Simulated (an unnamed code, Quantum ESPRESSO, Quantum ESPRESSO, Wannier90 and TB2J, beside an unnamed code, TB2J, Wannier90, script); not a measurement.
## TB2J couplings of 1 ML V on Re(0001), fcc site, 1 substrate layers against the force theorem without a model

How far can couplings from a Wannier model of 1 ML V on Re(0001), fcc site, 1 substrate layers be trusted?

Main program and level: Quantum ESPRESSO, Wannier90 and TB2J, beside the unnamed code; PBE, plane waves, collinear spins.

This account leaves out most program logs.

In doubt: couplings from runs with rigid moments are approximate, which would bear on exchange couplings and what follows from them.

## (1) Starting point

The cell holds 2 atoms: 1 Re and 1 V. Cell: a = 2.761 Å, b = 2.761 Å, c = 16.205 Å, α = 90.0°, β = 90.0°, γ = 120.0°. pseudomorphic film on a typed substrate lattice, hard-sphere layer spacings, unrelaxed, 14 A of vacuum. Vacuum lies along c.

 

## (2) Collinear state

Isotropic couplings come from the two spin channels of a collinear state, so this run has no spin–orbit coupling. It also sets the energy scale for the windows.

Starting order: parallel moments.

Contents of scf.in:

```
&control
  calculation = 'scf', prefix = 'w', outdir = './tmp', pseudo_dir = './pseudo'
/
&system
  ibrav = 0, nat = 2, ntyp = 2
  ecutwfc = 71
  occupations = 'smearing', smearing = 'fd', degauss = 0.003675
  nbnd = 29
  nspin = 2
  starting_magnetization(1) = 0.100
  starting_magnetization(2) = 0.173
/
&electrons
  conv_thr = 1e-09, mixing_beta = 0.4, mixing_mode = 'plain', electron_maxstep = 100
/
CELL_PARAMETERS angstrom
 2.76080000 0.00000000 0.00000000
 -1.38040000 2.39092300 0.00000000
 0.00000000 0.00000000 16.20451900
ATOMIC_SPECIES
 Re 1.0 Re.upf
 V 1.0 V.upf
ATOMIC_POSITIONS crystal
 Re 0.00000000 0.00000000 0.43197800
 V 0.66666700 0.33333300 0.56802200
K_POINTS automatic
 9 9 1 0 0 0
```

Command:

```
OMP_NUM_THREADS=1 mpirun -n 4 pw.x -nk 4 -in scf.in > scf.out
```

Numbers from this step:

- Fermi energy: 2.162 eV
- magnetization: 2 μB
- absolute magnetization: 2.02 μB

Spin moment in the sphere by atom:

| atom | spin moment in the sphere (μB) |
| --- | --- |
| Re1 | 0.06 |
| V2 | 1.50 |

The run ends ferromagnetic; some typed moments changed sign, turned or fell under 0.15 μB.

## (3) States on the Wannier mesh

This interface needs every point of a uniform mesh, without symmetry, and many empty states for the outer window.

Contents of nscf.in:

```
&control
  calculation = 'nscf', prefix = 'w', outdir = './tmp', pseudo_dir = './pseudo', verbosity = 'low'
/
&system
  ibrav = 0, nat = 2, ntyp = 2
  ecutwfc = 71
  occupations = 'smearing', smearing = 'fd', degauss = 0.003675
  nbnd = 89
  nspin = 2
  starting_magnetization(1) = 0.100
  starting_magnetization(2) = 0.173
  nosym = .true., noinv = .true.
/
&electrons
  conv_thr = 1e-09, mixing_beta = 0.4, mixing_mode = 'plain', electron_maxstep = 100, diago_full_acc = .true.
/
CELL_PARAMETERS angstrom
 2.76080000 0.00000000 0.00000000
 -1.38040000 2.39092300 0.00000000
 0.00000000 0.00000000 16.20451900
ATOMIC_SPECIES
 Re 1.0 Re.upf
 V 1.0 V.upf
ATOMIC_POSITIONS crystal
 Re 0.00000000 0.00000000 0.43197800
 V 0.66666700 0.33333300 0.56802200
K_POINTS crystal
36
 0.0000000000 0.0000000000 0.0000000000 0.02777778
 0.0000000000 0.1666666667 0.0000000000 0.02777778
 0.0000000000 0.3333333333 0.0000000000 0.02777778
 ... (the rest of the uniform mesh)
```

Command:

```
OMP_NUM_THREADS=1 mpirun -n 4 pw.x -nk 4 -in nscf.in > nscf.out
```

## (4) The interface to Wannier90, spin up

Overlaps and projections are written for Wannier90; the same call with spin_component = 'down' serves the other channel.

Contents of pw2wan.in:

```
&inputpp
  outdir = './tmp', prefix = 'w', seedname = 'w_up'
  write_mmn = .true., write_amn = .true., spin_component = 'up'
/
```

Command:

```
OMP_NUM_THREADS=1 mpirun -n 4 pw2wannier90.x -in pw2wan.in > pw2wannier90_up.out
```

## (5) A changed input

This run tests a mistake that is easy to make.

Contents of w_up.win:

```
num_wann = 17
num_bands = 81
exclude_bands = 1-8
dis_win_max = 41.79
dis_froz_max = 5.16
dis_num_iter = 200
dis_conv_tol = 1e-7
dis_mix_ratio = 0.8
num_iter = 100
conv_tol = 1e-6
conv_window = 4
num_print_cycles = 50
guiding_centres = true
write_hr = true
write_xyz = true
begin projections
f=0.000000,0.000000,0.431978:s;p;d
f=0.666667,0.333333,0.568022:s;p;d
end projections
begin unit_cell_cart
ang
 2.76080000 0.00000000 0.00000000
 -1.38040000 2.39092300 0.00000000
 0.00000000 0.00000000 16.20451900
end unit_cell_cart
begin atoms_frac
Re 0.00000000 0.00000000 0.43197800
V 0.66666700 0.33333300 0.56802200
end atoms_frac
mp_grid = 6 6 1
begin kpoints
 0.0000000000 0.0000000000 0.0000000000
 0.0000000000 0.1666666667 0.0000000000
 0.0000000000 0.3333333333 0.0000000000
 ... (the rest of the uniform mesh)
end kpoints
```

Command:

```
OMP_NUM_THREADS=1 wannier90.x w_up > wannier90_bad.out
```

The run ended with an error.

The program's message: “w_up.amn has too many projections to be used without selecting a subset”

The fault put into the input: num_wann against the projections.

The number of functions must equal the number of projections that were written, unless a subset of them is selected.

## (6) Wannier90, spin up

Wannier90 first disentangles the subspace, then fixes the gauge.

w_up.win: that of step 5 with these lines changed.

```diff
@@ -1,2 +1,2 @@
-num_wann = 17
+num_wann = 18
 num_bands = 81
```

Command:

```
OMP_NUM_THREADS=1 mpirun -n 4 wannier90.x w_up > wannier90_up.out
```

Wannier90's subspace iteration was stopped at its cap, which is common practice; the check of the interpolation is the first test of the model.

Numbers from this step:

```yaml
gauge_invariant_spread: 15.48 Å²
diagonal_spread: 0.01991 Å²
off_diagonal_spread: 3.611 Å²
total_spread: 19.11 Å²
```

Interpolated by postw90 (geninterp) along a path through the zone, the model misses the run's bands near the Fermi energy by 4.2 meV r.m.s. (17 meV at most).

## (7) Wannier90, spin down

w_dn.win is the same file as w_up.win; the overlaps are those of the other spin channel.

Command:

```
OMP_NUM_THREADS=1 mpirun -n 4 wannier90.x w_dn > wannier90_dn.out
```

Wannier90's subspace iteration was stopped at its cap, which is common practice; the check of the interpolation is the first test of the model.

Read from the output:

| Quantity | Value |
| --- | --- |
| gauge-invariant spread | 15.45 Å² |
| diagonal spread | 0.02246 Å² |
| off-diagonal spread | 2.823 Å² |
| total spread | 18.30 Å² |

Interpolated by postw90 (geninterp) along a path through the zone, the model misses the run's bands near the Fermi energy by 5.6 meV r.m.s. (18 meV at most).

## (8) Couplings by TB2J, mesh 7×7×1

TB2J builds Green's functions from the two spin models and rotates the on-site exchange splitting of each magnetic atom.

Command:

```
OMP_NUM_THREADS=1 wann2J.py --posfile POSCAR --efermi 2.1618 --kmesh 7 7 1 --elements Re V --prefix_up w_up --prefix_down w_dn --emin -8.7 --nz 60 --rcut 8 --np 1 --output_path TB2J_results > tb2j.out
```

exchange.out, its first lines:

```text
==========================================================================================
Information:
Exchange parameters generated by TB2J 0.9.22
 Input from collinear Wannier90 data.
 Tight binding data from ./.
 Prefix of wannier function files:w_up and w_dn.
Warning: Please check if the noise level of Wannier function Hamiltonian to make sure it is much smaller than the exchange values.

Wannier90 WS interpolation: global ndegen Wigner-Seitz weights (scheme 1).

==========================================================================================
Cell (Angstrom):
2.76080000  0.00000000  0.00000000
-1.38040000  2.39092300  0.00000000
0.00000000  0.00000000  16.20451900

==========================================================================================
Atoms:
(Note: charge and magmoms only count the wannier functions.)
Atom number        x             y             z       w_charge  w_magmom
Re1             0.00000000    0.00000000    6.99999571    7.3198   -0.0463
V1              1.38040138    0.79697354    9.20452329    4.7948    1.9619
Total                                                    12.1146    1.9157

==========================================================================================
Orbitals used in decomposition:
The name of the orbitals for the decomposition:
Re1 : ['orb_1', 'orb_2', 'orb_3', 'orb_4', 'orb_5', 'orb_6', 'orb_7', 'orb_8', 'orb_9']
V1 : ['orb_1', 'orb_2', 'orb_3', 'orb_4', 'orb_5', 'orb_6', 'orb_7', 'orb_8', 'orb_9']

==========================================================================================
Exchange:
    i      j          R        J_iso(meV)          vector          distance(A)
----------------------------------------------------------------------------------------
   Re1   V1    ( -1,   0,   0) -31.7270   (-1.380,  0.797,  2.205)  2.720
J_iso: -31.7270
Combined J tensor (meV) [J = Jiso*I + DMI_antisymmetric + Jani_symmetric]:
[[-31.727   0.      0.   ]
 [  0.    -31.727   0.   ]
 [  0.      0.    -31.727]]
----------------------------------------------------------------------------------------
   V1    Re1   (  1,   0,   0) -31.7270   ( 1.380, -0.797, -2.205)  2.720
J_iso: -31.7270
Combined J tensor (meV) [J = Jiso*I + DMI_antisymmetric + Jani_symmetric]:
[[-31.727   0.      0.   ]
 [  0.    -31.727   0.   ]
 [  0.      0.    -31.727]]
----------------------------------------------------------------------------------------
   Re1   V1    (  0,   0,   0) -2.2265   ( 1.380,  0.797,  2.205)  2.720
J_iso: -2.2265
Combined J tensor (meV) [J = Jiso*I + DMI_antisymmetric + Jani_symmetric]:
[[-2.226  0.     0.   ]
 [ 0.    -2.226  0.   ]
 [ 0.     0.    -2.226]]
----------------------------------------------------------------------------------------
   V1    Re1   (  0,   0,   0) -2.2265   (-1.380, -0.797, -2.205)  2.720
J_iso: -2.2265
Combined J tensor (meV) [J = Jiso*I + DMI_antisymmetric + Jani_symmetric]:
[[-2.226  0.     0.   ]
 [ 0.    -2.226  0.   ]
```

## (9) Couplings by TB2J, mesh 9×9×1

A finer mesh tests the convergence of the sums.

Command:

```
OMP_NUM_THREADS=1 wann2J.py --posfile POSCAR --efermi 2.1618 --kmesh 9 9 1 --elements Re V --prefix_up w_up --prefix_down w_dn --emin -8.7 --nz 60 --rcut 8 --np 1 --output_path TB2J_results > tb2j.out
```

From the coarser to the finer mesh the mean of the nearest shell goes from -4.01 to -3.81 meV.

## (10) The force theorem without a model

The same theorem can be summed over the plane-wave states with the whole exchange field, which needs no model and serves as the reference.

Contents of input.yaml:

```yaml
crystal:
  lattice:
    - [2.7608, 0.0, 0.0]
    - [-1.3804, 2.390923, 0.0]
    - [0.0, 0.0, 16.204519]
  atoms:
    - { symbol: Re, position: [0.0, 0.0, 0.431978], spin: 1.0 }
    - { symbol: V, position: [0.666667, 0.333333, 0.568022], spin: 1.5 }
magnetization:
  spin_polarized: true
kpoints:
  mp_grid: { grid: [9, 9, 1] }
scf:
  occupations: { method: fermi_dirac, width: 0.1 }
  max_iter: 120
hamiltonian:
  xc: pbe
output:
  eigenstates:
    nscf_kmesh: { grid: [11, 11, 1] }
    top_band: c42
    exchange_couplings: { magnetic: [{ species: Re }, { species: V }], moments: rigid }
```

Command:

```
dft run input.yaml --threads 4 --pin off --max-ram 8192MiB --backend cpu --events-out ev --progress --plain --runs-dir out
```

Wall time 5.7 s (4 threads); peak memory 0.54 GiB; 20 s of CPU time.

Both sets by shell (meV; means, or a range where the pairs of a shell differ clearly):

| pair | distance (Å) | pairs | TB2J | without a model |
| --- | --- | --- | --- | --- |
| Re-V | 2.720 | 6 | -20.9 to 14.5 | 0.186 |
| Re-Re | 2.761 | 6 | -64.3 to -8.28 | 7.3e-4 |
| V-V | 2.761 | 6 | -38.6 to 29.0 | 9.28 |
| Re-V | 3.876 | 6 | -2.63 to 15.1 | 0.0845 |
| Re-V | 4.759 | 12 | -25.4 to 5.63 | 0.0436 |
| Re-Re | 4.782 | 6 | -9.04 to -6.51 | -7.8e-4 |
| V-V | 4.782 | 6 | 3.64 to 10.1 | 3.16 |
| Re-Re | 5.522 | 6 | -15.9 to 27.2 | -5.2e-4 |

## (11) Outcome

| Item | Value |
| --- | --- |
| J of V-V at 2.761 Å, TB2J (E = −Σ J e·e, ordered pairs) | -38.6 to 29.0 meV |
| J of V-V at 2.761 Å, without a model | 9.28 meV |
| r.m.s. difference over the listed pairs | 626 % of the reference |

For the strongest shell of the reference, V-V at 2.761 Å, TB2J gives -38.6 to 29.0 meV and the sum without a model 9.28 meV; over all listed pairs the two differ by 626 % of the reference (r.m.s.). Bonds that the symmetry of this state makes equal differ in TB2J by up to 105 % of its largest coupling, so the Wannier model or TB2J's handling of it breaks the symmetry, and the couplings can't be used. TB2J takes the on-site part of the exchange splitting and leaves out spin-dependent hoppings, so its couplings hang on the Wannier functions; known faults of TB2J with misplaced Wannier centres can add to a miss. The reference is free of that choice, but its convergence in the mesh wasn't tested. Potentials (norm-conserving and PAW), meshes and smearings (0.05 and 0.1 eV) differ too, and the largest site moments are 1.50 and 1.09 μB. Re holds only a small induced moment, for which a rigid rotation means little. Both rotate rigid moments at a frozen potential, which can miss size and sign. The run left the typed order; the couplings belong to the state that it reached.

[Logs and program files are shortened in this print: banners, set-up blocks, solver, clock and traceback lines can be left out without a mark of their own.]

[Logs are printed without paths, hosts, clocks, repeated set-up lines and the standing remarks that a program may print on its own settings, such as how far it seeks lower states.]

[Hosts, paths, dates, database ids (printed as entryN), source tags and the programs' standing remarks are cut or masked in the printed files.]

[Where a cell is said to come from a database of computed structures, the database is the Materials Project.]

[Lattice constants of own cells that a recipe calls measured were typed without a cited source.]

[This study's Quantum ESPRESSO runs used version 7.5.]
